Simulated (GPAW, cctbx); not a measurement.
## Bonding in FeB2PbC2 as X-rays see it

Aim: compute the bonding part of the density of FeB2PbC2, find which reflections carry it, and see how it biases an ordinary refinement.

The start was made by putting kin elements into a known structure type; the compound need not exist, or be stable, in this form. All numbers below are calculated.

## 1. Find the equilibrium geometry

The density hangs on the geometry, so cell and atoms are relaxed first, with the symmetry held. The cutoff is set higher than for the density because stress converges slowly with plane waves.

Settings: GPAW 26.7.0, PBE, 670 eV, 7×7×3 k-points (along the axes of the calculation cell), Fermi–Dirac width 0.1 eV, spin-polarised, BFGS to 0.03 eV/Å.

```text
cell
1.0
     3.155000000    0.000000000    0.000000000
    -1.577500000    2.732310149    0.000000000
     0.000000000    0.000000000    8.219000000
Pb Fe C B
1 1 2 2
Direct
0.666666667 0.333333333 0.500000000
0.000000000 0.000000000 0.000000000
0.000000000 0.000000000 0.294300000
0.000000000 0.000000000 0.705700000
0.666666667 0.333333333 0.209000000
0.666666667 0.333333333 0.791000000
```

```console
$ OMP_NUM_THREADS=1 mpirun -n 4 gpaw python run.py > gpaw.log
```

```text
BFGS:    0      -35.930949        5.482146
BFGS:    1      -36.865098        5.313942
BFGS:    2      -38.536309        4.339086
BFGS:    3      -39.885518        2.765981
...
BFGS:   15      -42.091341        0.109500
BFGS:   16      -42.093326        0.063111
BFGS:   17      -42.094131        0.025290
cell  2.8755 2.8755 9.1935  90.00 90.00 120.00
volume 65.833 A^3, largest force 0.023 eV/A, largest stress 0.26 GPa
```

The cell moved far, while the k-mesh and basis were chosen for the start, so the final shape may be somewhat biased.

After 17 steps the volume has changed by -7.1 % and the energy by -6.163 eV; the largest stress left is 0.26 GPa. It took 5.2 min on 4 cores of Arm Neoverse V1 (shared host), peak memory 1.3 GiB.

Relaxed structure: P-6m2 (no. 187), a = 2.8755 Å, b = 2.8755 Å, c = 9.1935 Å, α = 90.00°, β = 90.00°, γ = 120.00°.

| atom | mult. | x | y | z |
| --- | --- | --- | --- | --- |
| Pb1 | 1 | 2/3 | 1/3 | 1/2 |
| Fe1 | 1 | 0 | 0 | 0 |
| C1 | 2 | 0 | 0 | 0.2154 |
| B1 | 2 | 2/3 | 1/3 | 0.2047 |

## 2. Density and charge transfer

X-rays see the whole electron density, so the PAW density is rebuilt with its core regions. Subtracting spherical free atoms from the same code cancels the cores and leaves the deformation density Δρ, the part due to bonding.

Settings: PBE, 550 eV, 9×9×3 k-points (along the axes of the calculation cell), Fermi–Dirac width 0.1 eV, spin-polarised; primitive cell of 6 atoms.

```console
$ OMP_NUM_THREADS=1 mpirun -n 4 gpaw python run.py > gpaw.log
```

```text
|iter:   1|       0s |  -45.806822 | +0.31 |       |  +3.0054|
|iter:   2|       1s |  -44.421091 | -1.41 | -0.87 |  +2.9764|
|iter:   3|       3s |  -47.070875 | -0.80 | -0.94 |  +2.9837|
...
|iter:  12|      13s |  -42.079054c| -6.05 | -3.53 |  +2.7098|
|iter:  13|      15s |  -42.079070c| -6.59 | -3.82 |  +2.7100|
|iter:  14|      16s |  -42.079073c| -7.76c| -4.31c|  +2.7103|
```

```text
grid (32, 32, 100)  electrons 130.000  moved by bonding 1.229 e
deformation density beyond 0.5 A of the nuclei: max 0.333, min -0.142 e/A^3
atom        x       y       z   Voronoi charge  moment
Pb1    0.6667  0.3333  0.5000      0.204      -0.01
Fe2    0.0000  0.0000  0.0000      0.137       2.56
C 3    0.0000  0.0000  0.2154     -0.195       0.03
C 4    0.0000  0.0000  0.7846     -0.195       0.03
B 5    0.6667  0.3333  0.2047      0.024       0.00
B 6    0.6667  0.3333  0.7953      0.024       0.00
mean inner potential of superposed free atoms 22.503 V
total magnetic moment 2.710 muB
```

Deformation density in a plane through the shortest contact of the C atom at the origin, in 0.01 e/Å³ (clipped at ±99); x from -1.6 to 3.3 Å, y from 2.4 down to -2.4 Å:

```text
 -6  -6   1  17  25   9   0   5   3  -5   1  13  11   2  -4  -5
  4  -3   1  21  23   9  -2  -4  -6  -5   5  20  19   4   0   2
 27  17   .   .   2  -4  -6  -6  -6  -5  -1   3   .   .  10  19
 23  12   .   .   7  -1  -5  -6  -6  -5   1   8   .   .   9  17
  1  -4   3  24  29  12  -1  -3  -5  -5   8  26  25   6  -1   0
 -6  -5   2  16  26   .   3  13  10   0   .  20  12   1  -4  -6
 -6  -5  -2   1   .   .   .  32  28   .   .   .  -4  -6  -6  -7
 -5  -5   2  16  25   .   3  13  10   1   .  21  13   1  -4  -6
  0  -4   3  22  27  11  -1  -2  -4  -4  10  29  28   7   0   1
 18   6   .   .   5  -1  -4  -6  -6  -4   2  11   .   .  15  24
 20   7   .   .   0  -3  -5  -6  -6  -4   0   5   .   .  21  29
  3  -3   0  16  20   8  -1  -4  -5  -3   9  27  27   6   2   5
 -4  -4   2  15  21   7   1   7   4  -3   6  21  17   3  -3  -5
```

Atoms in or within 0.15 Å of the plane: C (0.0, 0.0), C (2.5, -1.4), B (-0.8, 1.4), B (1.7, 0.0) Å. Dots mark points within about 0.45 Å of a nucleus; large values next to them are atomic features.

C gains most (-0.20 e) and Pb loses most (+0.20 e); C is the most electronegative element, but the order of the others doesn't follow electronegativity. Such charges fall far short of formal ones, since overlapping free atoms already put density on their neighbours. Along the shortest contact from the C atom at the map's origin, C–B at 1.66 Å, Δρ is +0.32 e/Å³ at the midpoint: a bond charge, the mark of covalency. At the midpoints of other shortest contacts it is +0.08 (Fe–C, 1.98 Å), +0.01 (Fe–B, 2.51 Å), -0.02 (Pb–B, 2.71 Å) and +0.04 (Pb–Pb, 2.88 Å) e/Å³. Point values carry grid noise of about 0.01 e/Å³. The cell's moment is 2.71 μB; the largest inside an atomic sphere is 2.56 μB. The run needed 14 iterations, 23 s.

## 3. From the density to structure factors

The Fourier components of Δρ, added to those of the free atoms, give the static X-ray structure factors; the Mott–Bethe relation turns them into the Fourier components V of the potential that fast electrons feel.

```text
static structure factors of the conventional cell: F in electrons, V (Mott-Bethe) in volts
   h  k  l      d  |F| table  |F| free   |F| DFT   change   |V| free  |V| DFT  change %
   0  0  1  9.1935    50.257    50.190    50.032   -0.159     2.435    3.369     38.4
   0  0  2  4.5968    84.659    84.659    84.105   -0.555     5.934    6.750     13.8
   0  0  3  3.0645    60.920    60.907    61.445    0.537     6.482    6.131     -5.4
   1  0  0  2.4903    65.638    65.638    65.800    0.163     6.499    6.370     -2.0
   1  0  1  2.4036    80.186    80.095    80.053   -0.042     6.757    6.764      0.1
   0  0  4  2.2984    93.967    93.861    94.563    0.702     9.589    9.331     -2.7
   1  0  2  2.1896    57.658    57.662    57.503   -0.158     3.219    3.271      1.6
   1  0  3  1.9326    76.516    76.441    76.390   -0.051     6.181    6.194      0.2
   0  0  5  1.8387    37.142    37.202    36.775   -0.427     0.404    0.304    -24.9
   1  0  4  1.6890    56.377    56.388    56.467    0.079     3.904    3.887     -0.4
   0  0  6  1.5323    75.019    74.939    75.105    0.165     5.111    5.084     -0.5
   1  0  5  1.4792    67.279    67.229    67.183   -0.046     4.474    4.474      0.0
   1  1  0  1.4378    81.561    81.519    81.337   -0.182     6.978    7.004      0.4
   1  1  1  1.4205    40.890    40.918    40.964    0.047     1.361    1.354     -0.5
```

The largest X-ray change is +0.70 e on 004, 0.7 % of |F|. For electrons V goes as (Z − F)/g², so a change of F counts against Z − F, which is small at low angle and wherever the atoms' terms cancel: |V| of 001 moves by +38.4 % (2.44 to 3.37 V) against -0.3 % in |F|. The tabulated Hartree–Fock atoms differ from the free DFT atoms by up to 0.11 e, so the choice of reference atom matters too.

## 4. Convergence

Cutoff and k-mesh: one is changed at a time, to find what the result needs.

```
                   run  ΔF 004 (e)  ΔF 002 (e)  ΔF 003 (e)  q(C) (e)  moved (e)   time
          550 eV 9×9×3      +0.702      -0.555      +0.537    -0.195      1.229   23 s
          250 eV 9×9×3      +0.649      -0.515      +0.490    -0.181      1.256   13 s
          350 eV 9×9×3      +0.690      -0.550      +0.530    -0.198      1.244   16 s
          750 eV 9×9×3      +0.702      -0.555      +0.537    -0.199      1.252   34 s
          550 eV 3×3×1      +0.704      -0.509      +0.524    -0.196      1.291   10 s
          550 eV 5×5×2      +0.688      -0.585      +0.504    -0.203      1.220   15 s
550 eV 2×2×1 (unsound)      +0.579      -0.351      +0.715    -0.186      1.314  9.6 s
```

Within 0.01 e of the base on all three: 750 eV 9×9×3. The largest error, 0.053 e, comes with 250 eV 9×9×3. The run marked unsound (k-mesh far too coarse) misses ΔF(004) by 0.123 e. Times are from shared hosts.

## 5. What a spherical-atom refinement makes of it

Routine crystallography fits spherical atoms. To see the bias, intensities are simulated from tabulated atoms plus the DFT change ΔF, so that bonding alone can misfit (3016 reflections of the full sphere, merged to the counts below, to 0.45 Å, 1 % proportional noise plus counting noise, assumed isotropic U as listed, Δρ smeared by the mean U) and refined with cctbx over different ranges.

```
                    range  data      R1  GooF  U Pb1 (true 0.0067)  U Fe1 (true 0.0104)  U C1 (true 0.0156)  U B1 (true 0.0161)  largest shift (Å)  Δρ max, min (e/Å³)
                 all data   360  0.0028  0.96               0.0067               0.0104              0.0156              0.0162             0.0013         0.25, -0.33
 low resolution, d > 0.84    69  0.0031  1.26               0.0067               0.0104              0.0159              0.0157             0.0009         0.22, -0.18
     high order, d < 0.75   265  0.0028  0.89               0.0067               0.0104              0.0156              0.0163             0.0017         0.23, -0.20
occupancies free, d > 0.7   110  0.0027  1.07               0.0067               0.0103              0.0167              0.0162             0.0006         0.17, -0.21
```

With all data GooF is 0.96, so at this noise the bonding hardly shows; the top residual peak, near noise level, lies 1.66 Å from Pb and 1.66 Å from Pb, between them. No U is off by more than 3 s.u. at low resolution. With Pb1 held at 1 and the scale free, the other occupancies refine to Fe1 0.997(0.003), C1 1.020(0.018) and B1 1.008(0.015), within three s.u. of full.

## 6. Answer

Bonding moves 1.23 e in the primitive cell of FeB2PbC2 and changes the structure factors of the conventional cell in the table above by at most 0.70 e (004, 0.7 %), and among reflections above 2 % of the strongest by up to 1.1 % (005). The shortest bond, C–B, has Δρ = +0.32 e/Å³ at its midpoint, a covalent bond charge. Within 0.01 e of the base on all three: 750 eV 9×9×3. The largest error, 0.053 e, comes with 250 eV 9×9×3. With all data GooF is 0.96, so at this noise the bonding hardly shows. Limits: static density, frozen cores, no spin–orbit coupling; a ferromagnetic start is the only order tried, and the real ground state may be antiferromagnetic or insulating.

[Outputs are excerpts: Python notices, other lines and further rows are left out; steps that failed or that the build refused (PBEsol, TPSS) are not shown.]

[Logs are printed without paths, hosts, clocks, repeated set-up lines and the standing remarks that a program may print on its own settings, such as how far it seeks lower states.]
